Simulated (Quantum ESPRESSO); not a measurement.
# Dipole at the next field: 2H-NbSSe, 1 layer

**Set-up.** Quantum ESPRESSO 7.5, PBE, GBRV ultrasoft; sawtooth field along the normal with dipole correction, ions clamped, threshold 1e-9 Ry; cell area 10.091 Å².

```tsv
field (V/Å)	dipole (e Å a cell)
0	−0.01268
0.1	0.01707
0.2	0.04682
```

**Question.** What is the dipole at 0.4 V/Å, and what electrostatic thickness 4πα/A follows from the rows?

By hand: The slope is (0.04682 − (−0.01268))/0.2 = 0.2975 e Å²/V, so 4πα/A = 180.95 × 0.2975/10.091 = 5.33 Å. Linear response gives p = −0.01268 + 0.2975 × (0.4) = 0.10632 e Å; a parabola through the three rows gives 0.10632.

What the calculation gave: p = 0.10645 e Å. The line misses by 0.1 % of the induced dipole and the parabola by 0.1 %. The response is linear over this range.

**Limits.** Electrons alone respond; local and semilocal functionals tend to overscreen.

Wall times in the study that this comes from, which may hold more runs than are used here (Quantum ESPRESSO's pw.x, SCF, PBE, NbSeS, 3 atoms, k-mesh 12×12×1, cutoff 40 Ry): 4 runs, 28 to 39 s each, on 4 MPI ranks of Arm Neoverse V2, shared host.

[Logs are printed without paths, hosts, clocks, repeated set-up lines and the standing remarks that a program may print on its own settings, such as how far it seeks lower states.]
